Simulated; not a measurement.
Records of electronic-structure calculations.

```cif
data_coibr
_symmetry_space_group_name_H-M 'P 1'
_symmetry_Int_Tables_number 1
_cell_length_a 3.8905
_cell_length_b 3.8905
_cell_length_c 26.3937
_cell_angle_alpha 90.000
_cell_angle_beta 90.000
_cell_angle_gamma 120.000
_cell_volume 345.96
loop_
_atom_site_label
_atom_site_type_symbol
_atom_site_fract_x
_atom_site_fract_y
_atom_site_fract_z
_atom_site_occupancy
I1 I 0.66667 0.33333 0.32205 1
Co2 Co 0.00000 0.00000 0.38326 1
Br3 Br 0.33333 0.66667 0.43440 1
I4 I 0.66667 0.33333 0.56558 1
Co5 Co 0.00000 0.00000 0.62669 1
Br6 Br 0.33333 0.66667 0.67795 1
_calc_subject 'Simulated STM of 1T-CoBrI, 2 layers, AA'
_calc_method 'plane-wave DFT, r2SCAN-D4, built-in PAW; Tersoff-Hamann images (and 3 further levels or steps)'
_calc_program 'unnamed code'
_calc_settings_of_one_run 'cutoff 500 eV, 18×18×1 k-mesh, smearing width 0.05 eV, collinear spin, surface 1T-CoBrI, 2 layers, AA, biases (-1, -1.5, -2.5, 1, 1.5, 2.5) V, heights (3.5) Å, PAW set soft 2, starting moments 0.16 2.54 0.13 -0.16 -2.55 -0.13 μB'
_calc_cost '6 runs, 21 min in all on 4 threads of Arm Neoverse V1, shared host (the runs of this entry)'
_calc_notes 'The run is spin-polarised, with a total moment of 0.00 μB a cell (absolute 6.10). The program’s warnings: stability check not made and xc potential rough in thin density. Spin-orbit coupling is left out, which matters for the bands of elements this heavy.'
_calc_filled_states_sample_bias_minus_1_v_setpoint_the_mean_density_at_3p5_a 'corrugation 0.40 Å, highest over Br'
_calc_filled_states_sample_bias_minus_1p5_v_setpoint_the_mean_density_at_3p5_a 'corrugation 0.41 Å, highest over Br'
_calc_filled_states_sample_bias_minus_2p5_v_setpoint_the_mean_density_at_3p5_a 'corrugation 0.39 Å, highest over Br'
_calc_empty_states_sample_bias_plus_1_v_setpoint_the_mean_density_at_3p5_a 'corrugation 0.44 Å, highest over Br'
_calc_empty_states_sample_bias_plus_1p5_v_setpoint_the_mean_density_at_3p5_a 'corrugation 0.49 Å, highest over Br'
_calc_empty_states_sample_bias_plus_2p5_v_setpoint_the_mean_density_at_3p5_a 'corrugation 0.25 Å, highest over Br'
```

[Logs are printed without paths, hosts, clocks, repeated set-up lines and the standing remarks that a program may print on its own settings, such as how far it seeks lower states.]

[Hosts, paths, dates, database ids (printed as entryN), source tags and the programs' standing remarks are cut or masked in the printed files.]
